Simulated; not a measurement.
# λ, α²F and ρ(T) of TiOs in the Bh ordering, part 3 of 4

Each step names its level of theory.

So far. Step 4 (Tight relaxation): The largest force is now zero by symmetry and the largest stress component 0.0043 GPa, small enough for phonons. Step 5 (Lattice stability: q 2×2×1, k 6×6×4): Among the solved wavevectors the lowest mode, translations apart, is 86.3 cm⁻¹, so these are real on this k mesh.

The structure was built from a prototype and need not be the compound's stable phase.

## (6) Resistivity: q 2×2×1, k 6×6×4, scattering 12×12×8

Level of this step: DFT LDA, scalar-relativistic, plane waves, PAW.

A first run on coarse meshes.

File input.yaml:

```yaml
crystal:
  lattice:
    - [2.855336096, 0.0, 0.0]
    - [-1.427668048, 2.4727935955, 0.0]
    - [0.0, 0.0, 4.0832154042]
  atoms:
    - { symbol: Os, position: [0.3333333333, 0.6666666667, 0.25] }
    - { symbol: Ti, position: [0.6666666667, 0.3333333333, 0.75] }
kpoints:
  mp_grid: { grid: [6, 6, 4] }
hamiltonian:
  xc: lda
scf:
  occupations: { method: methfessel_paxton, width: 0.2 }
output:
  eigenvalues: true
phonons:
  method: dfpt
  qmesh: [2, 2, 1]
  temperatures: { t_max: 1000, t_step: 50 }
  qpath:
    path:
      - [[0.0, 0.0, 0.0], [0.5, 0.0, 0.0], [0.33333333, 0.33333333, 0.0], [0.0, 0.0, 0.0], [0.0, 0.0, 0.5], [0.5, 0.0, 0.5], [0.33333333, 0.33333333, 0.5], [0.0, 0.0, 0.5]]
      - [[0.5, 0.0, 0.5], [0.5, 0.0, 0.0]]
      - [[0.33333333, 0.33333333, 0.5], [0.33333333, 0.33333333, 0.0]]
    npoints: 10
  electrical_resistivity:
    mesh: [12, 12, 8]
    temperatures: [20.0, 50.0, 77.0, 100.0, 150.0, 200.0, 300.0, 400.0, 600.0, 800.0]
  electron_occupations: "off"
```

Started as:

```sh
> dft run input.yaml --threads 4 --pin off --max-ram 8192MiB --backend cpu --events-out ev --progress --plain --runs-dir out
```

Numbers of over 12 decimals in the logs are rounded to 6 here.

What it wrote:

```text
[...]
Crystal: 2 atoms, lattice volume = 28.830 Å³
Basis set: ecut = 420 eV, 565 PW (Γ), exchange–correlation on 40×40×60 points (8 copies of the dense FFT grid, shifted against one another)
Bands: 18, of which v1, the nominal top of the filled ones, is band 14 counted from 1 (13 counted from 0)
Symmetry: 12 space group operations
k-points: 21 of 144 (time reversal used)
[...]
SCF iter   1: F=—  HF=-13569.137530 eV  |F-HF|=—  |Δ(HF+E_count)|=         —  Δρ=1.13e-2  dr2=3.05e-2  ethr=1.77e-3  ⟨swp⟩=4.5  Hψ=1429  notcnv=0
[...]
SCF iter   8: F=-13569.129433 eV  HF=-13569.129433 eV  |F-HF|=0.00e0  |Δ(HF+E_count)|=  1.64e-11  S|Δr|=    0.00e0  Δρ=4.85e-8  dr2=2.38e-13  ethr=1.00e-12  ⟨swp⟩=5.0  Hψ=1448  notcnv=0
SCF 1 converged in 8 iterations: F = -13569.129433 eV  dr2 = 2.38e-13
[...]
SCF iter   1: F=—  HF=-13569.137530 eV  |F-HF|=—  |Δ(HF+E_count)|=         —  Δρ=1.13e-2  dr2=3.05e-2  ethr=1.77e-3  ⟨swp⟩=4.5  Hψ=1429  notcnv=0
[...]
SCF iter   8: F=-13569.129433 eV  HF=-13569.129433 eV  |F-HF|=1.82e-12  |Δ(HF+E_count)|=  1.64e-11  S|Δr|=    0.00e0  Δρ=4.84e-8  dr2=2.41e-13  ethr=1.00e-12  ⟨swp⟩=2.0  Hψ=757  notcnv=0
SCF 2 converged in 8 iterations: F = -13569.129433 eV  dr2 = 2.41e-13
[...]
SCF converged after 8 iterations
[...]
Free energy (F): -13569.129433 eV
[...]
Internal energy: -13569.140060 eV  (E = F + TS)
E sigma→0 (E₀):  -13569.132090 eV
Entropy (-TS):   0.010627 eV (5.313 meV/atom)
Fermi energy:    20.460354 eV
[...]
--- Band table (eV; the first three rows and the last of 21) ---
  k-point 0: bands = [... 10 lower, 18.1496, 18.1496, 19.7898, 19.7898, 21.0413, 21.2156, 21.2156, 22.5499]
  k-point 1: bands = [... 10 lower, 17.9303, 17.9303, 19.5462, 19.5462, 20.0500, 21.2640, 21.7904, 21.7904]
  k-point 2: bands = [... 10 lower, 17.8058, 17.8058, 18.3250, 19.1902, 19.1902, 20.6661, 22.8876, 22.8876]
  k-point 20: bands = [... 10 lower, 17.0563, 17.2100, 17.6345, 19.9597, 21.1413, 21.5260, 22.3990, 23.6037]
[...]
ASR residual: 6.557e-6 → 0.000e0 eV/Å²; symmetrization residual: 6.319e-8 eV/Å²
  ASR residual per site (eV/Å²): 2.60e-6 6.56e-6
  Γ frequencies (cm⁻¹): 0.00 0.00 0.00 166.58 166.58 255.37
--- Phonons (arbitrary-q DFPT): 2 irreducible q on the 2×2×1 mesh ---
[...]
interpolated dispersion: 93 rows × 6 modes
[...]
--- Electrical resistivity: potentials and phonons of a 2×2×1 supercell ---
  scattering by harmonic phonons alone, with no dipole-dipole term; scattering by other electrons, impurities, surfaces and spin disorder is left out, and so is spin–orbit coupling
  the resistivity is that of a variational response, whose dependence on the energy is improved iteratively
  at the Fermi level of each mesh (of a tensor a third of its trace):
           mesh   spin    states/(eV spin)  plasma energy (eV)         λ      λ_tr    ħω_log (meV)
        12×12×8                     0.9357              5.6888    1.0395    1.1232          17.211
          6×6×4                     0.9027              5.3524    0.9529    1.1808          16.454
  resistivity on the deck's mesh, µΩ·cm:
     T (K)       trace/3  mesh converged            xx            yy            zz    lowest order   relaxation time
     20.00     4.9158e-2              no     5.0349e-2     5.0349e-2     4.6775e-2       9.4431e-2         5.7532e-2
     50.00      2.0137e0              no      2.0853e0      2.0853e0      1.8704e0        2.6331e0          2.0336e0
     77.00      5.7191e0              no      5.7524e0      5.7524e0      5.6523e0        6.5316e0          5.6174e0
    100.00      9.3517e0              no      9.2309e0      9.2309e0      9.5933e0        1.0151e1          9.1212e0
    150.00      1.7360e1              no      1.6766e1      1.6766e1      1.8547e1        1.8072e1          1.6869e1
    200.00      2.5115e1              no      2.4036e1      2.4036e1      2.7274e1        2.5823e1          2.4389e1
    300.00      4.0056e1              no      3.8099e1      3.8099e1      4.3970e1        4.0930e1          3.8884e1
    400.00      5.4573e1              no      5.1837e1      5.1837e1      6.0044e1        5.5735e1          5.2966e1
    600.00      8.2844e1              no      7.8685e1      7.8685e1      9.1161e1        8.4833e1          8.0371e1
    800.00      1.1044e2              no      1.0491e2      1.0491e2      1.2150e2        1.1360e2          1.0707e2
  mean free path at 20 K (of a tensor a third of its trace): 1992 nm by what each carries, 1547 by the Fermi surface alone
[...]
the resistivity times a path that all electrons share, by the Fermi surface of the deck's mesh alone (a third of the trace): 7.626e-16 Ω·m²
  not converged in the mesh (λ; λ_tr; the resistivity at 20 K by 22.87 %; the resistivity at 50 K by 42.30 %; the resistivity at 77 K by 44.15 %; the resistivity at 100 K by 43.01 %; the resistivity at 150 K by 40.80 %; the resistivity at 200 K by 39.51 %; the resistivity at 300 K by 38.15 %; the resistivity at 400 K by 37.61 %; the resistivity at 600 K by 37.76 %; the resistivity at 800 K by 38.46 %): between neighb [...]
  vibrations of 4 cells: unjudged by the run; compare a larger repeat
  the changes of the potential over all sites missed a rigid shift's by 0.00 % (the site terms' by 0.00 %)
  between the force constants' wavevectors the phonons are obtained by Fourier interpolation alone: phonons.electron_occupations is off
```

It took 29 s on 4 threads of Intel Xeon Platinum 8488C (Sapphire Rapids), shared host; peak memory 0.66 GiB; 1.8 min of CPU time.

This step gave:

* resistivity at 300 K: 40.06 μΩ cm, mean of the axes
* coupling constant λ: 1.04
* density of states at the Fermi level: 0.9357 states/eV a spin and cell
* log mean phonon energy ħω_log: 17.21 meV
* transport coupling constant λ_tr: 1.162, 1.162, 1.046 (xx, yy, zz)
* Drude plasma energy: 5.916, 5.916, 5.204 eV (xx, yy, zz)
* resistivity times mean free path: 8.257, 8.257, 6.366 × 10⁻¹⁶ Ω m² (xx, yy, zz)
* second-moment phonon energy ħω₂: 20.74 meV, from the broadened α²F curve
* coupling λ by branch: 0.171, 0.2, 0.134, 0.227, 0.182, 0.125 (branches by rank of frequency)

Solved on the 2×2×1 mesh alone; all other wavevectors are interpolated, and an axis with one point has no dispersion of its own. The phonon branches at the labelled points (cm⁻¹):

```tsv
point	branch 1	branch 2	branch 3	branch 4	branch 5	branch 6
Γ	0	0	0	167	167	255
halfway	62	64	88	173	222	256
M	86	108	111	173	179	326
halfway	94	109	114	166	215	312
K	104	104	124	153	273	273
halfway	73	73	93	186	212	266
Γ	0	0	0	167	167	255
halfway	49	49	76	159	159	244
A	75	75	114	149	149	228
halfway	83	95	119	164	198	253
L	90	112	122	163	178	326
halfway	95	110	123	159	215	311
H	104	104	124	153	273	273
halfway	86	98	120	181	190	264
A	75	75	114	149	149	228
jump to L	90	112	122	163	178	326
halfway	88	111	115	169	178	326
M	86	108	111	173	179	326
jump to H	104	104	124	153	273	273
halfway	104	104	124	153	273	273
K	104	104	124	153	273	273
```

The phonon branches as a text plot (rows in cm⁻¹):

```
    319 |      ****                     ****            *****
    306 |          *                        *
    292 |     *       **                     * ***
    278 |    *      **  *              *      *   *          ****
    265 |           *    *                    *    *
    251 |** *               ****      *        *
    238 |  *          *   **    **           *  *   *
    224 |   *      *      *       ****               ***
    210 |  * *         * * *         *      *    *
    197 |     *   *     *   *         *    *      ***
    183 | *   ****     * **            * **       ** *  *****
    170 |*****  ***   *    *****    * *****      *  *   *****
    156 |          ***          ** ***     ******    **      ****
    143 |                         *                    *
    129 |           **                   ********            ****
    115 |       ****  *           ***********    ************
    102 |    ****  ******        *     **   ********        *****
     88 |   * *****    ****          *******     ****   *****
     75 |    **          * *    * ****               ***
     61 |  **             *      *
     48 | *                **  **
     34 |  *                ** *
     20 |**                  **
      7 |*                    *
         Γ      M    K        Γ   A       L   H       A|L  M|H  K
```

The Eliashberg function α²F has structure finer than the step of the table below, so its rows give means over 1 meV, whole bins alone (the curve runs from 0.158 to 40.2 meV). Peaks (meV: height): α²F 13.4: 1.31, 21.3: 0.989, 36.8: 0.510; α²F tr 13.4: 2.56, 21.3: 0.820.

The Eliashberg function α²F by phonon energy; means over each step:

```tsv
phonon energy (meV)	α²F	α²F tr
1	4.0e-6	0
2	2.2e-4	6.7e-5
3	0.00123	4.2e-4
4	0.00382	0.00152
5	0.00914	0.00426
6	0.0185	0.0100
7	0.0335	0.0210
8	0.0616	0.0464
9	0.129	0.122
10	0.250	0.271
11	0.490	0.583
12	0.528	0.715
13	0.829	1.46
14	0.454	0.757
15	0.146	0.213
16	0.00461	0.00830
17	0	0
18	4.0e-4	4.5e-4
19	0.122	0.139
20	0.480	0.515
21	0.873	0.762
22	0.799	0.658
23	0.568	0.416
24	0.382	0.329
25	0.439	0.376
26	0.367	0.280
27	0.285	0.194
28	0.191	0.153
29	0.183	0.145
30	0.243	0.142
31	0.155	0.0933
32	0.109	0.0744
33	0.0977	0.0679
34	0.113	0.0787
35	0.154	0.105
36	0.261	0.180
37	0.409	0.276
38	0.288	0.187
39	0.239	0.151
```

Resistivity, by row:

```tsv
T (K)	ρ_xx (μΩ cm)	ρ_yy	ρ_zz	ρ by Ziman's lowest order, mean	ρ by relaxation times, mean	within 2 % of the coarser mesh
20	0.05035	0.05035	0.04678	0.09443	0.05753	no
50	2.085	2.085	1.87	2.633	2.034	no
77	5.752	5.752	5.652	6.532	5.617	no
100	9.231	9.231	9.593	10.15	9.121	no
150	16.77	16.77	18.55	18.07	16.87	no
200	24.04	24.04	27.27	25.82	24.39	no
300	38.1	38.1	43.97	40.93	38.88	no
400	51.84	51.84	60.04	55.73	52.97	no
600	78.69	78.69	91.16	84.83	80.37	no
800	104.9	104.9	121.5	113.6	107.1	no
```

Some points of the scattering mesh along the symmetry lines, up to three branches each (those of largest λ), at most 39 rows; the frequencies are those of the scattering step, which can differ from the solved and plainly interpolated ones; single rows converge slowly. Mode couplings:

```tsv
q1	q2	q3	branch	ħω (meV)	λ_q	half width (meV)
0.3333	0	0	2	10.35	0.292	0.092
0.3333	0	0	5	24.97	0.283	0.519
0.3333	0	0	6	36.28	0.298	1.15
0.3333	0.3333	0	1	12.91	0.54	0.264
0.3333	0.3333	0	5	33.87	0.382	1.29
0.3333	0.3333	0	6	33.87	0.382	1.29
0	0	0.125	3	4.92	0.0866	0.00615
0	0	0.125	4	20.4	0.172	0.211
0	0	0.125	5	20.4	0.172	0.211
0.0833	0	0.5	1	9.4	0.154	0.0399
0.0833	0	0.5	2	9.63	0.15	0.0409
0.0833	0	0.5	4	18.72	0.112	0.116
0.4167	0	0.5	1	11.04	0.134	0.0481
0.4167	0	0.5	2	13.57	0.196	0.106
0.4167	0	0.5	4	20.87	0.17	0.218
0.25	0.25	0.5	1	11.88	0.15	0.0621
0.25	0.25	0.5	2	13.21	0.191	0.0981
0.25	0.25	0.5	4	20.23	0.136	0.164
0.5	0	0.375	1	11.09	0.152	0.0548
0.5	0	0.375	2	13.81	0.16	0.0897
0.5	0	0.375	4	20.46	0.169	0.208
0.3333	0.3333	0.5	1	12.91	0.271	0.133
0.3333	0.3333	0.5	2	12.91	0.271	0.133
0.3333	0.3333	0.5	4	18.99	0.153	0.162
0.3333	0.3333	0	1	12.91	0.54	0.264
0.3333	0.3333	0	5	33.87	0.382	1.29
0.3333	0.3333	0	6	33.87	0.382	1.29
```

Largest shares of lambda; single rows converge slowly. Strongest modes:

```tsv
q1	q2	q3	star	branch	ħω (meV)	λ_q	half width (meV)
0.08333	0.4167	0.25	24	4	20.96	0.4536	0.5858
0.25	0.3333	0.25	24	4	19.63	0.4035	0.457
0.1667	0.3333	0.25	24	4	21.03	0.4022	0.523
0.08333	0.3333	0.25	24	4	22.59	0.3571	0.5356
0.08333	0.4167	0.125	24	4	21.37	0.3058	0.4105
0.25	0.3333	0.25	24	1	12.29	0.2889	0.1283
0.1667	0.25	0.25	24	4	23	0.2854	0.4439
0.25	0.3333	0.25	24	2	13.29	0.2728	0.1416
```

300 K. Table of cumulative share of the conductivity by mean free path:

```tsv
mean free path (nm)	along x	along z
0.631	0.00200	0.00992
0.708	0.00643	0.0292
0.794	0.0207	0.0810
0.891	0.0383	0.0926
1	0.0443	0.107
1.12	0.0504	0.147
1.26	0.0764	0.309
1.41	0.0942	0.404
1.58	0.131	0.518
1.78	0.178	0.681
2.00	0.207	0.720
2.24	0.267	0.757
2.51	0.475	0.829
2.82	0.857	0.906
3.16	0.911	0.971
3.55	0.914	0.972
3.98	0.923	0.974
4.47	0.956	0.976
```

Resistivity by mesh:

```tsv
mesh	T (K)	mean rho (μΩ cm)
12x12x8	20	0.04916
12x12x8	300	40.06
12x12x8	800	110.4
6x6x4	20	0.05307
6x6x4	300	46.71
6x6x4	800	130
```

Harmonic mean-square displacement, third of the trace. U eq, by row:

```tsv
T (K)	Os1 U_eq (Å²)	Ti2 U_eq (Å²)
0	9.60e-4	0.00184
100	0.00185	0.00242
300	0.005	0.00534
600	0.00989	0.01028
```

The modes has structure finer than the step of the table below, so its rows give means over 20 cm⁻¹, whole bins alone (the curve runs from -10 to 345 cm⁻¹). Peaks (cm⁻¹: height): Os 90.5: 0.0611, 108.3: 0.0851; Ti 177.5: 0.0403, 298.0: 0.0224.

Phonopy on the run's constants, 21x21x13 mesh, Gaussian sigma 2.5 cm⁻¹. Modes against wavenumber; means over each step; values in 1/cm⁻¹/cell:

```tsv
wavenumber (cm⁻¹)	Os	Ti
0	3.5e-5	8.8e-6
20	6.9e-4	1.6e-4
40	0.00296	6.0e-4
60	0.00938	0.00133
80	0.0373	0.00202
100	0.0618	0.00252
120	0.0296	0.00155
140	3.1e-5	3.1e-4
160	0.00176	0.0226
180	0.00289	0.0342
200	0.00152	0.0195
220	0.00111	0.0144
240	7.3e-4	0.00994
260	1.2e-4	0.00615
280	3.0e-5	0.00823
300	2.6e-5	0.0168
320	9.1e-6	0.00966
```

By its own test the run is not converged in the mesh. λ = 1.04 and 40.1 μΩ cm at 300 K. The run's own test puts 38 % between its two finest meshes on the component of the resistivity at 300 K that moves most, so it is not converged. By the run's own test λ moves by 8 % between its two finest scattering meshes.

## (7) Electron–phonon run: q 3×3×2, k 9×9×6, scattering 18×18×8

The next rung changes the q mesh, which sets the reach of the force constants and couplings; the k mesh of the density and its response; the scattering mesh, which samples the Fermi surface.

input.yaml: that of step 6 with these lines changed.

```diff
@@ -9,3 +9,3 @@
 kpoints:
-  mp_grid: { grid: [6, 6, 4] }
+  mp_grid: { grid: [9, 9, 6] }
 hamiltonian:
@@ -18,3 +18,3 @@
   method: dfpt
-  qmesh: [2, 2, 1]
+  qmesh: [3, 3, 2]
   temperatures: { t_max: 1000, t_step: 50 }
@@ -27,4 +27,3 @@
   electrical_resistivity:
-    mesh: [12, 12, 8]
+    mesh: [18, 18, 8]
     temperatures: [20.0, 50.0, 77.0, 100.0, 150.0, 200.0, 300.0, 400.0, 600.0, 800.0]
-  electron_occupations: "off"
```

What it wrote:

```text
[the first part of the log is left out]
  E_vxc        = -408.010798  (∫ρ·V_xc dr)
  E_paw        = -9747.257453  (= ΣΔE_a)
  E_vpaw       = -388.410472  (= ΣTr[D̂ρ^β])
  E_aug_tail   = 0.000024  (compensation charges beyond the density's cutoff)
  E_ewald      = -3374.116289
  E_core_change = 0.688684  (= ΣΔE_core)
  E_smearing   = -0.004261  (= −TS)
  E_closure    = 0.000000  (closes the sum)
  Σ components = -13569.109878   (vs F -13569.109878, Δ=0.00e0)
--- Band table (eV; the first three rows and the last of 48) ---
  k-point 0: bands = ["-65.4740", "-35.7255", "-24.8276", "-24.6980", "-24.6980", "-12.2798", "-11.9895", "-11.9895", "11.5948", "15.0328", "18.1709", "18.1709", "19.7917", "19.7917", "21.0319", "21.2006", "21.2006", "22.5482", "23.6174", "23.6174", "31.4340", "34.2834"]
  k-point 1: bands = ["-65.4740", "-35.7275", "-24.8188", "-24.6978", "-24.6978", "-12.3028", "-11.9902", "-11.9902", "11.8843", "15.1877", "18.0441", "18.0441", "19.6999", "19.6999", "20.6447", "21.4408", "21.4408", "21.7602", "23.7438", "23.7438", "32.7765", "33.8690"]
  k-point 2: bands = ["-65.4739", "-35.7316", "-24.8010", "-24.6974", "-24.6974", "-12.3486", "-11.9916", "-11.9916", "12.5699", "15.5864", "17.8774", "17.8774", "19.2608", "19.3707", "19.3707", "20.9322", "22.2085", "22.2085", "23.7507", "23.7507", "33.5441", "35.1433"]
  k-point 47: bands = ["-65.4371", "-35.6019", "-25.0535", "-25.0394", "-24.7432", "-12.4449", "-12.4156", "-12.2078", "16.6897", "16.8118", "17.0690", "17.1998", "17.6577", "19.9416", "21.1391", "21.5151", "22.4019", "23.5913", "28.0595", "28.5863", "29.1196", "30.6577"]
--- Phonons (Γ-DFPT): 4 representative perturbations + reference (Σ response iterations 14) ---
  ASR residual: 5.188e-5 → 0.000e0 eV/Å²; symmetrization residual: 1.114e-7 eV/Å²
  ASR residual per site (eV/Å²): 1.69e-5 5.19e-5
  Γ frequencies (cm⁻¹): 0.00 0.00 0.00 125.73 125.73 252.06
--- Phonons (arbitrary-q DFPT): 6 irreducible q on the 3×3×2 mesh ---
  q = [0.0000, 0.0000, 0.0000] (star 1, of the zone-centre solve; hermiticity 2.49e-8, symmetrization 1.91e-12): 0.00 0.00 0.00 125.73 125.73 252.06
  q = [0.0000, 0.0000, -0.5000] (star 1, 4 solved perturbations in 296 linear systems a pass and spin channel, the states on 100 of 486 k-point pairs; hermiticity 8.50e-14, symmetrization 6.04e-13): -83.39 -83.39 48.41 48.41 127.83 294.61
  q = [0.0000, 0.3333, 0.0000] (star 6, 6 solved perturbations on 180 of 486 k-point pairs; hermiticity 2.18e-8, symmetrization 1.01e-9): 40.12 74.44 127.72 145.22 180.22 254.82
  q = [0.0000, 0.3333, -0.5000] (star 6, 6 solved perturbations on 180 of 486 k-point pairs; hermiticity 5.30e-8, symmetrization 4.62e-10): 82.97 96.05 107.48 121.84 199.10 242.95
  q = [0.3333, 0.3333, 0.0000] (star 2, 4 solved perturbations in 512 linear systems a pass and spin channel, the states on 180 of 486 k-point pairs; hermiticity 1.66e-5, symmetrization 3.73e-6): 68.75 106.21 136.12 150.83 197.59 254.11
  q = [0.3333, 0.3333, -0.5000] (star 2, 4 solved perturbations in 512 linear systems a pass and spin channel, the states on 180 of 486 k-point pairs; hermiticity 7.84e-6, symmetrization 1.95e-6): -27.11 63.36 104.53 152.98 211.02 216.66
  sum rule: each row above includes the acoustic sum rule's correction from the zone centre's row sums; it moved no ω² by more than (0.54 cm⁻¹)²
  mesh force constants: q→R imaginary residual 1.37e-16; ASR residual 5.188e-5 → 0.000e0 eV/Å²; symmetrization residual 4.441e-15 eV/Å²
  interpolated dispersion: 93 rows × 6 modes
  density of states and harmonic sums: on the 27×27×16 q-mesh, interpolated from the force constants of a 3×3×2 supercell (no non-analytic term)
  largest difference from the sums on the solved wave vectors: F 6.46e-2 eV, S 9.10e-5 and C_V 2.66e-5 eV/K
  zero-point energy: 0.050471 eV/cell   skipped modes (ω ≤ 0): 98, of them read as no rigid motion or as one in doubt: 95 (8.230e-2 modes/cell left out, lowest -83.39 cm⁻¹)   left out of the sums: 1.38e-2 of the cell's modes: C_V's classical limit lies that fraction below 3 k_B per atom; for a crystal, a wire or a layer, F and S can be off by more, and a phonons.interpolated_qmesh denser along its periods is the remedy for the sampling
Error: electrical resistivity: the mode of lowest frequency at the wavevector [0.0000, 0.0000, -0.5000] is imaginary, -83.39 cm⁻¹ (written negative): the force constants describe an unstable lattice; relax the structure, enlarge phonons.supercell (under dfpt, kpoints.mp_grid), or, with a block electrical_resistivity or superconductivity, name a file of force constants under which the crystal is stable (phonons.electron_phonon_force_constants)
The harmonic force constants that this run solved are whole in <dir>
```

Elapsed: 40 s, on 4 threads; peak memory 0.7 GiB.

The run ended with an error.

The program's message: “electrical resistivity: the mode of lowest frequency at the wavevector [0.0000, 0.0000, -0.5000] is imaginary, -83.39 cm⁻¹ (written negative): the force constants describe an unstable lattice; relax t …”

The run stops because a mode is imaginary on the scattering mesh, where no scattering rate is defined; denser k meshes, other smearings and, between solved wavevectors, finer q meshes show whether the instability is real.

(Continued in part 4 of 4.)

[Logs are printed without paths, hosts, clocks, repeated set-up lines and the standing remarks that a program may print on its own settings, such as how far it seeks lower states.]

[Hosts, paths, dates, database ids (printed as entryN), source tags and the programs' standing remarks are cut or masked in the printed files.]
